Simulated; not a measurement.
## SnBr2 (model cell, started as fluorite), mode at q = (0, -0.5, -0.5) of 39.3i cm⁻¹, pattern of space group no. 59: energy from the parent against largest atomic shift, fitted and tested on a withheld row

System: SnBr2 (model cell, started as fluorite), mode at q = (0, -0.5, -0.5) of 39.3i cm⁻¹, pattern of space group no. 59, 2 Sn and 4 Br in the cell. Cell as run: a = 5.183, b = 5.183, c = 7.329 Å, angles 90.0, 90.0, 90.0°, 6 atoms. From the study “SnBr2 (model cell, started as fluorite): a soft mode frozen in”.

Method: DFT PBE, scalar-relativistic, plane waves, PAW; PAW set soft_1. Settings shared by all rows: cutoff 420 eV. Each path keeps the symmetry of its pattern, so a lower phase may lie along a pattern not tried. Spin-orbit coupling is left out, which can matter for the heavy elements here. The starting cell was built on a prototype and not taken from a measurement, so the phase need not exist.

The table, with one value held back:

```csv
largest atomic shift (Å),energy from the parent (meV/atom)
0,0.000
0.04,-0.183
0.08,-0.709
0.14,-1.980
0.22,-3.873
0.32,?
0.45,5.375
```

**Question.** Fit the rows given and predict the energy from the parent at largest atomic shift = 0.32 Å.

**Law.** Measured from the parent, where it is zero, the energy is expanded in even powers of the amplitude, as for a mode whose two signs are alike. In symbols, E = c2 u² + c4 u⁴ + c6 u⁶, with energy from the parent in meV/atom.

**Fit.** Least squares on 5 rows gives c2 = -115.514, c4 = 743.32 and c6 = -206.446.

```csv
largest atomic shift (Å),computed,fit,computed − fit
0.04,-0.183,-0.1829,-0.0001
0.08,-0.709,-0.7089,-0.0001
0.14,-1.980,-1.9801,0.0001
0.22,-3.873,-3.8730,0.0000
0.45,5.375,5.3749,0.0001
```

The quadratic term is negative, so the parent is unstable along this mode; the fit's minimum lies at u = 0.284 Å, 4.59 meV/atom down.

**Prediction.** At largest atomic shift = 0.32 Å the law predicts -4.2560 meV/atom. The computed value is -4.265 meV/atom, 0.0090 below the prediction (0.2 % of it). The row lies between fitted rows, so this is an interpolation.

Wall times in the study that this comes from, which may hold more runs than are used here (PBE, SnBr2, cutoff 420 eV), all on 4 threads of Arm Neoverse V1, shared host:

| run | atoms | k-mesh | q-mesh | runs | wall time |
| --- | --- | --- | --- | --- | --- |
| SCF | 3 | 4×4×4 | – | 1 | 0.44 s |
| cell relaxation | 3 | 6×6×6 | – | 1 | 1.9 s |
| cell relaxation | 3 | 8×8×8 | – | 1 | 2.7 s |
| DFPT phonons and Raman tensors | 3 | 8×8×8 | – | 1 | 2.3 min |
| DFPT phonons | 3 | 8×8×8 | 4×4×4 | 1 | 3.4 min |
| SCF | 6 | 6×6×4 | – | 7 | 3.4 to 5.5 s each |

[Logs are printed without paths, hosts, clocks, repeated set-up lines and the standing remarks that a program may print on its own settings, such as how far it seeks lower states.]

[Hosts, paths, dates, database ids (printed as entryN), source tags and the programs' standing remarks are cut or masked in the printed files.]
